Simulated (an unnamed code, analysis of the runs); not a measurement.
# Scatterers in a linear Pb chain, part 3 of 4

Wanted: T(E), conductance and thermopower of the chain with each of a few defects.

unnamed code; DFT PBE, plane waves, PAW; relaxation of a chain's period (the session's first sound run).

So far, conductance of the lead as this run defines it (G₀): step 3 (bands of the perfect wire) 3.00.

## 5. The open system, defect one Pb replaced by Re

This step: DFT PBE, plane waves, PAW; transmission of a junction in a chain (unnamed code).

The cell is now read as a scatterer between two semi-infinite leads, named by two sites one period apart. The scattering states in its self-consistent potential are matched to the leads' states at each energy. One point across is taken, as for a wire in vacuum.

input.yaml

```yaml
crystal:
  lattice:
    - [7.5, 0.0, 0.0]
    - [0.0, 7.5, 0.0]
    - [0.0, 0.0, 35.1187947793]
  atoms:
    - { symbol: Pb, position: [0.5, 0.5, 0.0] }
    - { symbol: Pb, position: [0.5, 0.5, 0.083119772] }
    - { symbol: Pb, position: [0.5, 0.5, 0.166239545] }
    - { symbol: Pb, position: [0.5, 0.5, 0.249359317] }
    - { symbol: Pb, position: [0.5, 0.5, 0.336554036], spin: 0.1 }
    - { symbol: Pb, position: [0.5, 0.5, 0.4225538228], spin: -0.09 }
    - { symbol: Re, position: [0.5, 0.5, 0.5], spin: 2.55 }
    - { symbol: Pb, position: [0.5, 0.5, 0.5774461772], spin: -0.09 }
    - { symbol: Pb, position: [0.5, 0.5, 0.663445964], spin: 0.1 }
    - { symbol: Pb, position: [0.5, 0.5, 0.750640683] }
    - { symbol: Pb, position: [0.5, 0.5, 0.833760455] }
    - { symbol: Pb, position: [0.5, 0.5, 0.916880228] }
magnetization:
  spin_polarized: true
kpoints:
  mp_grid: { grid: [1, 1, 4] }
scf:
  occupations: { method: fermi_dirac, width: 0.05 }
hamiltonian:
  xc: pbe
output:
  transmission:
    e_range: [-2, 2]
    de: 0.035
    kmesh: [1, 1]
    reduced_basis: true
    leads: [[11, 0]]
  dos: { projected: true, e_range: [-4, 3] }
  write_potential: true
  write_density: true
  volumetric_format: npy
```

Launch:

```bash
$ dft run input.yaml --threads 4 --pin off --max-ram 8192MiB --backend cpu --events-out ev --progress --plain --runs-dir out
```

Numbers of over 12 decimals in the logs are rounded to 6 here.

Output:

```text
[...]
Crystal: 12 atoms, lattice volume = 1975.432 Å³
Basis set: ecut = 420 eV, 38621 PW (Γ)
Bands: 104, of which v1, the nominal top of the filled ones, is band 85 counted from 1 (84 counted from 0)
Symmetry: 16 space group operations
[...]
k-points: 3 of 4
[...]
Starting moments: Σ|m| = 2.93 μB on 5 of 12 sites
[...]
SCF iter   1: F=—  HF=-141817.778949 eV  |F-HF|=—  |Δ(HF+E_count)|=         —  Δρ=6.06e-3 (↑5.30e-3 ↓6.06e-3)  dr2=6.56e0  dr2_m=2.11e-1  M=2.443 μB ∫|m|=3.204 μB  β_m=0.30  ethr=3.10e-3  ⟨swp⟩=6.5  Hψ=2442  notcnv=0
[...]
SCF iter  16: F=-141817.969298 eV  HF=-141817.969298 eV  |F-HF|=4.71e-9  |Δ(HF+E_count)|=   1.97e-7  Δρ=3.67e-7 (↑3.67e-7 ↓3.57e-7)  dr2=9.86e-9  dr2_m=7.62e-10  M=3.277 μB ∫|m|=5.357 μB  ethr=1.56e-11  ⟨swp⟩=11.0  Hψ=2711  notcnv=0
SCF 1 converged in 16 iterations: F = -141817.969298 eV  dr2 = 9.86e-9
[...]
transmission: 88 of 528 steps passed
transmission: 132 of 528 steps passed
[...]
transmission: 528 of 528 steps passed
WARN: The output density's exchange-correlation potential varies sharply where the density is thin. Do not read a vacuum level from v_tot or v_xc, or from such a field of the output density. On a cell that repeats whose density bears no net charge and no dipole along the vacuum's axis use v_es (v_loc + v_h of the components); under efield.dipole_correction with no amplitude use v_es + v_field, which holds any externa [...]
SCF converged after 16 iterations
Magnetization: 3.2767 μB (86.1383 up, 82.8617 down)
Absolute magnetization: 5.3868 μB (∫|ρ↑−ρ↓|, with the PAW one-centre terms)
[...]
Per-site moments (μB) at R_I (Å): [(-0.029557, 1.204115), (0.026589, 1.204115), (-0.024166, 1.204115), (-0.00992103, 1.204115), (0.075515, 1.245836), (-0.080793, 1.121924), (2.554583, 1.121924), (-0.080793, 1.121924), (0.075515, 1.245836), (-0.00992103, 1.204115), (-0.024166, 1.204115), (0.026589, 1.204115)]
Free energy (F): -141817.969298 eV
[...]
Internal energy: -141817.840724 eV  (E = F + TS)
E sigma→0 (E₀):  -141817.905011 eV
Entropy (-TS):   -0.128574 eV (-10.715 meV/atom)
Fermi energy:    -1.266280 eV
[...]
--- Band table (eV; the first three rows and the last of 6) ---
  k-point 0 ↑: bands = [... 81 lower, -1.7170, -1.7170, -1.6018, -1.6018, -1.2302, -1.2302, -1.1004, -1.1004, ... 15 higher]
  k-point 1 ↑: bands = [... 81 lower, -1.7407, -1.5570, -1.5570, -1.5567, -1.3160, -1.3160, -0.9966, -0.9966, ... 15 higher]
  k-point 2 ↑: bands = [... 81 lower, -1.7587, -1.4990, -1.4990, -1.3932, -1.3932, -1.1418, -0.8947, -0.8661, ... 15 higher]
  k-point 2 ↓: bands = [... 81 lower, -1.4065, -1.4065, -1.1530, -0.9941, -0.7841, -0.7841, -0.7406, -0.7406, ... 15 higher]
--- Transmission ---
  basis      : 497 plane waves across, 44 finite elements along
  points     : 1, standing for a mesh of 1 x 1
[...]
crystal 0  : Pb1, at the sites [11, 0], period 2.9191 Å, over 20.43 Å; its Hamiltonian steps by up to 57.7 meV: too much for a lead, lay more layers or, if its atoms are ordered, name the step of that order
[...]
filled         : 5.1 meV under the level at which it is neutral
    channels       : 3.000000e0 up, 3.000000e0 down
[...]
junction   : crystal 0 to crystal 0, 1.46 to 33.66 Å
    transmission   : 2.061954e0 up, 2.396737e0 down
    error estimate : 9.547387e-4 up, 4.625162e-4 down from the reduction of the transverse basis, at the most 3.925496e-3 at 1.185000 eV
    conductance    : 3.0880e14 S/m² at 300 K (3.0887e14 on every other energy)
    error estimate : 0.0 % from the energy spacing and 0.0 % from band edges of the leads and from resonances (wavevectors taken as independent; lower de), 0.0 % from the reduction of the transverse basis, 8.3 % from the steps of its leads' Hamiltonians or their offsets (lay more layers), 0.2 % from the distance to neutral
    resistance     : 7.6762e-4 Ω µm² beyond half of each lead's own
```

Run time: 95 s. Hardware: 4 threads of Intel Xeon Platinum 8375C at 2.90GHz (Ice Lake), shared host; peak memory 4.4 GiB; 5.7 min of CPU time.

Numbers from this step:

```
energy at zero smearing                                       : -141817.9050 eV
total moment                                                  : 3.277 μB
absolute moment                                               : 5.387 μB
transmission at the energy nearest the Fermi level, spin up   : 2.062
transmission at the energy nearest the Fermi level, spin down : 2.397
channels at the energy nearest the Fermi level, spin up       : 3
channels at the energy nearest the Fermi level, spin down     : 3
step of the lead's Hamiltonian                                : 57.7 meV
conductance of the junction                                   : 2.242 G₀
```

Transmission against energy, zero at the Fermi level:

| energy (eV) | spin up | spin down |
| --- | --- | --- |
| -2.000 | 0.181 | 0.780 |
| -1.790 | 0.836 | 0.897 |
| -1.615 | 0.886 | 0.955 |
| -1.405 | 0.943 | 0.990 |
| -1.195 | 0.981 | 1.000 |
| -0.985 | 0.999 | 0.991 |
| -0.810 | 0.998 | 0.973 |
| -0.600 | 1.06 | 1.02 |
| -0.390 | 1.56 | 1.87 |
| -0.215 | 2.15 | 2.72 |
| -0.145 | 2.10 | 2.86 |
| -0.005 | 2.06 | 2.40 |
| 0.205 | 2.36 | 2.33 |
| 0.310 | 2.53 | 2.65 |
| 0.415 | 2.62 | 2.26 |
| 0.590 | 2.65 | 2.57 |
| 0.800 | 2.72 | 2.59 |
| 1.010 | 2.83 | 2.56 |
| 1.185 | 2.67 | 2.54 |
| 1.395 | 2.39 | 2.51 |
| 1.605 | 2.40 | 2.40 |
| 1.815 | 2.66 | 2.28 |

The open channels of the lead by energy, zero at the Fermi level:

| energy (eV) | spin up | spin down |
| --- | --- | --- |
| -2.000 | 1 | 1 |
| -1.895 | 1 | 1 |
| -1.790 | 1 | 1 |
| -1.685 | 1 | 1 |
| -1.615 | 1 | 1 |
| -1.510 | 1 | 1 |
| -1.405 | 1 | 1 |
| -1.300 | 1 | 1 |
| -1.195 | 1 | 1 |
| -1.090 | 1 | 1 |
| -0.985 | 1 | 1 |
| -0.915 | 1 | 1 |
| -0.810 | 1 | 1 |
| -0.705 | 1 | 3 |
| -0.600 | 3 | 3 |
| -0.495 | 3 | 3 |
| -0.390 | 3 | 3 |
| -0.285 | 3 | 3 |
| -0.215 | 3 | 3 |
| -0.110 | 3 | 3 |
| -0.005 | 3 | 3 |
| 0.100 | 3 | 3 |
| 0.205 | 3 | 3 |
| 0.310 | 3 | 3 |
| 0.415 | 3 | 3 |
| 0.485 | 3 | 3 |
| 0.590 | 3 | 3 |
| 0.695 | 3 | 3 |
| 0.800 | 3 | 3 |
| 0.905 | 3 | 3 |
| 1.010 | 3 | 3 |
| 1.115 | 3 | 3 |
| 1.185 | 3 | 3 |
| 1.290 | 3 | 3 |
| 1.395 | 3 | 3 |
| 1.500 | 3 | 3 |
| 1.605 | 3 | 3 |
| 1.710 | 3 | 3 |
| 1.815 | 3 | 3 |
| 1.885 | 3 | 3 |

Projected DOS an atom over height of the atomic layer and energy from the Fermi level. Layers: Pb Pb Pb Pb Pb Pb Re Pb Pb Pb Pb Pb (hydrogen named only where alone); broadened by a Gaussian of 0.15 eV, since few k-points sample the long cell.

Ten even steps from '0' (0.0 states/eV) to '9' (8.5 states/eV), each cell a mean:
```
100110001100
010011311001
111111511111
111111211111
111111211111
111111111111
111122022111
222221012222
222210001222
000001210000
000000100000
000000100000
000000800000
000000900000
000000200000
000000000000
000000000000
000000000000
000000000000
000000000000
000000000000
000000000000
```
Columns: height of the atomic layer (Å) from 0 to 32.2 (not evenly spaced); rows upwards: energy from the Fermi level (eV) from -3.98 to 1.47.

Site moment by atom:

| atom | site moment (μB) |
| --- | --- |
| Pb1 | -0.03 |
| Pb2 | 0.03 |
| Pb3 | -0.02 |
| Pb4 | -0.01 |
| Pb5 | 0.08 |
| Pb6 | -0.08 |
| Re7 | 2.55 |
| Pb8 | -0.08 |
| Pb9 | 0.08 |
| Pb10 | -0.01 |
| Pb11 | -0.02 |
| Pb12 | 0.03 |

By hand: the program gives 3.0880 × 10^14 S/m² over the cell's cross-section of 56.25 Å² = 5.625 × 10^-19 m², so one cell conducts 1.737 × 10^-4 S. Divided by G0 = 2e²/h = 7.748 × 10^-5 S this is 2.24 G0, a resistance of 5.76 kΩ.

The conductance is 2.24 G₀, with 3 spin-up and 3 spin-down channels open in the lead. The lead's Hamiltonian steps by 57.7 meV, which the program calls too much for a lead. The largest term of the program's error estimate is 8 %.

## 6. Conductance and thermopower from T(E)

This step: Landauer integrals over the computed T(E), interpolated linearly between its energies (analysis of the runs above).

Conductance and thermopower are moments of T(E) over the thermal window; sliding the window along E stands for a gate that leaves T(E) rigid.

This step gave:

```
conductance at 300 K, interpolated from T(E) : 2.243 G₀
thermopower at 300 K                         : 3.291 μV/K
Lorenz number over L0                        : 1.019
spin polarisation of the transmission        : -7.160 %
```

T(E) held rigid; rough near sharp steps of T(E). Conductance at 300 K against shift of the leads' level:

shift of the leads' level (eV), conductance at 300 K (G₀) and a bar from the least value:
```
    -1.65       0.91 
    -1.55       0.94 
    -1.45       0.96 #
    -1.40       0.97 #
    -1.30       0.98 #
    -1.20       0.99 #
    -1.10       0.99 #
    -1.05       0.99 #
    -0.95       0.99 #
    -0.85       0.99 #
    -0.75       0.98 #
    -0.65       1.00 ##
    -0.60       1.05 ##
    -0.50       1.29 ######
    -0.40       1.68 #############
    -0.30       2.13 #####################
    -0.20       2.42 #########################
    -0.15       2.44 ##########################
    -0.05       2.31 ########################
     0.05       2.21 ######################
     0.15       2.27 #######################
     0.20       2.34 ########################
     0.30       2.46 ##########################
     0.40       2.40 #########################
     0.50       2.56 ############################
     0.60       2.61 #############################
     0.65       2.62 #############################
     0.75       2.64 #############################
     0.85       2.67 ##############################
     0.95       2.69 ##############################
     1.05       2.68 ##############################
     1.10       2.66 ##############################
     1.20       2.59 ############################
     1.30       2.51 ###########################
     1.40       2.45 ##########################
     1.45       2.43 ##########################
     1.55       2.40 #########################
     1.65       2.41 #########################
```

T(E) held rigid; rough near sharp steps of T(E). Table of thermopower at 300 K by shift of the leads' level:

| shift of the leads' level (eV) | thermopower at 300 K (μV/K) |
| --- | --- |
| -1.6 | -2.10 |
| -1.4 | -1.24 |
| -1.2 | -0.500 |
| -1.0 | 0.121 |
| -0.8 | 0.506 |
| -0.6 | -10.2 |
| -0.4 | -19.1 |
| -0.2 | -4.26 |
| 0.0 | 3.29 |
| 0.2 | -4.96 |
| 0.4 | -3.63 |
| 0.6 | -0.852 |
| 0.8 | -0.703 |
| 1.0 | 0.203 |
| 1.2 | 2.16 |
| 1.4 | 1.56 |
| 1.6 | -0.122 |

The two levels move by half the bias each and T(E) is held rigid. The current from the zero-bias T(E) by bias:

| bias (V) | current from the zero-bias T(E) (μA) |
| --- | --- |
| 0.000 | 0 |
| 0.100 | 17.4 |
| 0.200 | 35.1 |
| 0.300 | 53.2 |
| 0.400 | 71.6 |
| 0.500 | 90.0 |
| 0.600 | 108 |
| 0.700 | 125 |
| 0.800 | 141 |
| 0.900 | 157 |
| 1.000 | 172 |
| 1.100 | 187 |
| 1.200 | 201 |
| 1.300 | 215 |
| 1.400 | 229 |
| 1.500 | 243 |
| 1.600 | 257 |
| 1.700 | 271 |
| 1.800 | 286 |
| 1.900 | 300 |
| 2.000 | 314 |

By hand, Mott's formula: S = −(π²k²T/3e) d ln T/dE, and π²k²T/3e = 7.33 μV/K × eV at 300 K. The computed T is 4.71 at -0.075 eV and 4.38 at +0.065 eV (both spins added), so d ln T/dE ≈ -0.524 per eV and S ≈ 3.84 μV/K, against 3.29 from the integrals.

The thermopower is 3.29 μV/K. The Lorenz ratio is 1.02, where the Wiedemann-Franz law gives 1. Moving the level by up to 0.1 eV either way gives -1.9 to 4.8 μV/K.

## 7. Relaxing the junction, defect one Pb replaced by Y

This step: DFT PBE, plane waves, PAW; relaxation of a junction in a chain, ends held (unnamed code).

System of this step: linear Pb chain, one Pb replaced by Y. The cell holds 12 atoms: 11 Pb and 1 Y. Its edges and angles: a = 7.500 Å, b = 7.500 Å, c = 35.821 Å, α = 90.0°, β = 90.0°, γ = 90.0°. Regions: held atoms, 7 atoms (7 Pb); free atoms, 5 atoms (4 Pb and 1 Y). Vacuum lies along a and b. The structure's axis is c.

5 atoms at the defect are free to relax, while 7 stay where the perfect chain has them, so that the ends still repeat as a lead.

input.yaml

```yaml
crystal:
  lattice:
    - [7.5, 0.0, 0.0]
    - [0.0, 7.5, 0.0]
    - [0.0, 0.0, 35.8207947793]
  atoms:
    - { symbol: Pb, position: [0.5, 0.5, 0.0] }
    - { symbol: Pb, position: [0.5, 0.5, 0.081490828] }
    - { symbol: Pb, position: [0.5, 0.5, 0.162981656] }
    - { symbol: Pb, position: [0.5, 0.5, 0.244472484] }
    - { symbol: Pb, position: [0.5, 0.5, 0.325963313] }
    - { symbol: Pb, position: [0.5, 0.5, 0.407454141] }
    - { symbol: "Y", position: [0.5, 0.5, 0.5], spin: 1.0 }
    - { symbol: Pb, position: [0.5, 0.5, 0.592545859] }
    - { symbol: Pb, position: [0.5, 0.5, 0.674036687] }
    - { symbol: Pb, position: [0.5, 0.5, 0.755527516] }
    - { symbol: Pb, position: [0.5, 0.5, 0.837018344] }
    - { symbol: Pb, position: [0.5, 0.5, 0.918509172] }
magnetization:
  spin_polarized: true
kpoints:
  mp_grid: { grid: [1, 1, 2] }
scf:
  occupations: { method: fermi_dirac, width: 0.05 }
hamiltonian:
  xc: pbe
relax:
  constraints: [{ sites: [0, 1, 2, 3, 9, 10, 11] }]
  f_tol: 0.03
  max_steps: 40
```

Output:

```text
[...]
Crystal: 12 atoms, lattice volume = 2014.920 Å³
Basis set: ecut = 420 eV, 39391 PW (Γ), exchange–correlation on 108×108×480 points (8 copies of the dense FFT grid, shifted against one another)
Bands: 100, of which v1, the nominal top of the filled ones, is band 83 counted from 1 (82 counted from 0)
Symmetry: 16 space group operations
[...]
k-points: 2
[...]
Starting moments: Σ|m| = 1 μB on 1 of 12 sites
[...]
SCF iter   1: F=—  HF=-134803.180497 eV  |F-HF|=—  |Δ(HF+E_count)|=         —  Δρ=5.40e-3 (↑5.40e-3 ↓3.92e-3)  dr2=1.67e1  dr2_m=5.64e-2  M=0.469 μB ∫|m|=0.782 μB  β_m=0.30  ethr=3.10e-3  ⟨swp⟩=6.5  Hψ=1563  notcnv=0
[...]
SCF iter  18: F=-134801.950029 eV  HF=-134801.950030 eV  |F-HF|=2.36e-7  |Δ(HF+E_count)|=   1.48e-6  Δρ=2.85e-6 (↑2.85e-6 ↓1.72e-6)  dr2=5.23e-7  dr2_m=5.70e-8  M=2.055 μB ∫|m|=3.925 μB  ethr=3.52e-10  ⟨swp⟩=3.8  Hψ=1069  notcnv=0
SCF 1 converged in 18 iterations: F = -134801.950029 eV  dr2 = 5.23e-7
[...]
relax step   1: F+E_penalty+E_count = -134801.95002930 eV  Δ(F+E_penalty+E_count) = +0.000e0 eV  max|allowed force component| = 4.306e-1 eV/Å  Δτ_max = 0.0000 Å  (18 SCF iters, dr2 threshold 2.25e-5 eV, accepted)
[...]
SCF iter  11: F=-134802.053795 eV  HF=-134802.053795 eV  |F-HF|=2.65e-7  |Δ(HF+E_count)|=   7.24e-7  Δρ=1.06e-6 (↑8.85e-7 ↓1.06e-6)  dr2=3.19e-7  dr2_m=7.10e-9  M=1.988 μB ∫|m|=3.819 μB  ethr=3.52e-10  ⟨swp⟩=1.2  Hψ=1335  notcnv=0
SCF 2 converged in 11 iterations: F = -134802.053795 eV  dr2 = 3.19e-7
relax step   2: F+E_penalty+E_count = -134802.05379507 eV  Δ(F+E_penalty+E_count) = -1.038e-1 eV  max|allowed force component| = 1.880e-1 eV/Å  Δτ_max = 0.1025 Å  (11 SCF iters, dr2 threshold 1.16e-5 eV, accepted)
[...]
SCF iter  12: F=-134802.096550 eV  HF=-134802.096550 eV  |F-HF|=1.28e-9  |Δ(HF+E_count)|=   7.48e-7  Δρ=7.39e-7 (↑7.39e-7 ↓7.25e-7)  dr2=4.77e-8  dr2_m=5.83e-9  M=1.835 μB ∫|m|=3.781 μB  ethr=1.72e-10  ⟨swp⟩=1.8  Hψ=1232  notcnv=0
SCF 3 converged in 12 iterations: F = -134802.096550 eV  dr2 = 4.77e-8
relax step   3: F+E_penalty+E_count = -134802.09654999 eV  Δ(F+E_penalty+E_count) = -4.275e-2 eV  max|allowed force component| = 1.298e-1 eV/Å  Δτ_max = 0.1142 Å  (12 SCF iters, dr2 threshold 2.21e-6 eV, accepted)
[...]
relax step   4: F+E_penalty+E_count = -134802.10046785 eV  Δ(F+E_penalty+E_count) = -3.918e-3 eV  max|allowed force component| = 5.042e-2 eV/Å  Δτ_max = 0.0478 Å  (13 SCF iters, dr2 threshold 3.21e-6 eV, accepted)
SCF iter   1: F=—  HF=-134802.101551 eV  |F-HF|=—  |Δ(HF+E_count)|=         —  Δρ=5.87e-5 (↑4.83e-5 ↓5.87e-5)  dr2=3.27e-3  dr2_m=5.18e-6  M=1.782 μB ∫|m|=3.800 μB  β_m=0.65  ethr=1.96e-5  ⟨swp⟩=2.0  Hψ=834  notcnv=0  defer=4
[...]
SCF iter  15: F=-134802.100975 eV  HF=-134802.100975 eV  |F-HF|=6.72e-9  |Δ(HF+E_count)|=   3.06e-8  Δρ=2.26e-7 (↑2.26e-7 ↓1.74e-7)  dr2=1.20e-8  dr2_m=2.03e-10  M=1.795 μB ∫|m|=3.792 μB  ethr=2.67e-11  ⟨swp⟩=3.0  Hψ=1248  notcnv=0
SCF 5 converged in 15 iterations: F = -134802.100975 eV  dr2 = 1.20e-8
relax step   5: F+E_penalty+E_count = -134802.10097524 eV  Δ(F+E_penalty+E_count) = -5.074e-4 eV  max|allowed force component| = 1.385e-3 eV/Å  Δτ_max = 0.0081 Å  (15 SCF iters, accepted)
SCF converged after 15 iterations
Magnetization: 1.7952 μB (83.3976 up, 81.6024 down)
Absolute magnetization: 3.8332 μB (∫|ρ↑−ρ↓|, with the PAW one-centre terms)
[...]
Per-site moments (μB) at R_I (Å): [(0.111918, 1.204115), (-0.049976, 1.204115), (0.0074582, 1.204115), (0.119372, 1.204115), (-0.074558, 1.189463), (0.046481, 1.189463), (0.397967, 1.279898), (0.046481, 1.189463), (-0.074558, 1.189463), (0.119372, 1.204115), (0.0074582, 1.204115), (-0.049976, 1.204115)]
Free energy (F): -134802.100975 eV
[...]
Internal energy: -134801.960629 eV  (E = F + TS)
E sigma→0 (E₀):  -134802.030802 eV
Entropy (-TS):   -0.140346 eV (-11.696 meV/atom)
Fermi energy:    -1.261539 eV
[...]
--- Forces (eV/Å), atoms counted from 1 ---
  atom   1  Pb     0.00000000    -0.00000000     0.00000000
  atom   2  Pb    -0.00000000    -0.00000000     0.14068503
  atom   3  Pb    -0.00000000    -0.00000000    -0.05513697
  atom   4  Pb    -0.00000000     0.00000000     0.34010495
  atom   5  Pb     0.00000000     0.00000000    -0.00138544
  atom   6  Pb    -0.00000000    -0.00000000    -0.00002528
  atom   7  Y      0.00000000     0.00000000     0.00000000
  atom   8  Pb    -0.00000000    -0.00000000     0.00002528
  atom   9  Pb    -0.00000000     0.00000000     0.00138544
  atom  10  Pb    -0.00000000     0.00000000    -0.34010495
  atom  11  Pb    -0.00000000    -0.00000000     0.05513697
  atom  12  Pb    -0.00000000    -0.00000000    -0.14068503
  max |Σ_I F_I| component: 3.36e-24 eV/Å
--- Relaxed structure (5 steps of the walk, 5 accepted, 0 SCFs on fresh bases) ---
  F+E_penalty+E_count = -134802.10097524 eV   max|allowed force component| = 1.385e-3 eV/Å
  atoms:
    - { symbol: Pb, position: [0.5, 0.5, 0.0] }
    - { symbol: Pb, position: [0.5, 0.5, 0.081490828] }
    - { symbol: Pb, position: [0.5, 0.5, 0.162981656] }
    - { symbol: Pb, position: [0.5, 0.5, 0.244472] }
    - { symbol: Pb, position: [0.5, 0.5, 0.332881] }
    - { symbol: Pb, position: [0.5, 0.5, 0.413380] }
    - { symbol: Y, position: [0.5, 0.5, 0.500000] }
    - { symbol: Pb, position: [0.5, 0.5, 0.586620] }
    - { symbol: Pb, position: [0.5, 0.5, 0.667119] }
    - { symbol: Pb, position: [0.5, 0.5, 0.755528] }
    - { symbol: Pb, position: [0.5, 0.5, 0.837018] }
    - { symbol: Pb, position: [0.5, 0.5, 0.918509] }
```

The job ended after 86 s (4 threads; peak memory 3.8 GiB; 5.3 min of CPU time).

Step by step:

| step | energy less that of the first step (eV) | largest force component (eV/Å) |
| --- | --- | --- |
| 1 | 0.0000 | 0.4306 |
| 2 | -0.1038 | 0.1880 |
| 3 | -0.1465 | 0.1298 |
| 4 | -0.1504 | 0.0504 |
| 5 | -0.1509 | 0.0014 |

The run keeps the 16 symmetry operations that it works with, so distortions that break them were not tested.

The atoms that moved most (Å):

| atom | dx | dy | dz | length |
| --- | --- | --- | --- | --- |
| Pb5 | 0.000 | 0.000 | 0.248 | 0.248 |
| Pb9 | 0.000 | 0.000 | -0.248 | 0.248 |
| Pb6 | 0.000 | 0.000 | 0.212 | 0.212 |
| Pb8 | 0.000 | 0.000 | -0.212 | 0.212 |

This step gave:

| Item | Value |
| --- | --- |
| energy at zero smearing | -134802.0308 eV |
| total moment | 1.795 μB |
| absolute moment | 3.833 μB |

Site moment by atom:

| atom | site moment (μB) |
| --- | --- |
| Pb1 | 0.112 |
| Pb2 | -0.050 |
| Pb3 | 0.007 |
| Pb4 | 0.119 |
| Pb5 | -0.075 |
| Pb6 | 0.046 |
| Y7 | 0.398 |
| Pb8 | 0.046 |
| Pb9 | -0.075 |
| Pb10 | 0.119 |
| Pb11 | 0.007 |
| Pb12 | -0.050 |

The largest force component on a free atom ends at 0.001 eV/Å, under the limit of 0.03. Y ends nearest to Pb at 3.10 Å and Pb at 3.10 Å; its sphere holds +0.40 μB.

(Part 3 of 4 ends here.)

[Logs are printed without paths, hosts, clocks, repeated set-up lines and the standing remarks that a program may print on its own settings, such as how far it seeks lower states.]

[Hosts, paths, dates, database ids (printed as entryN), source tags and the programs' standing remarks are cut or masked in the printed files.]
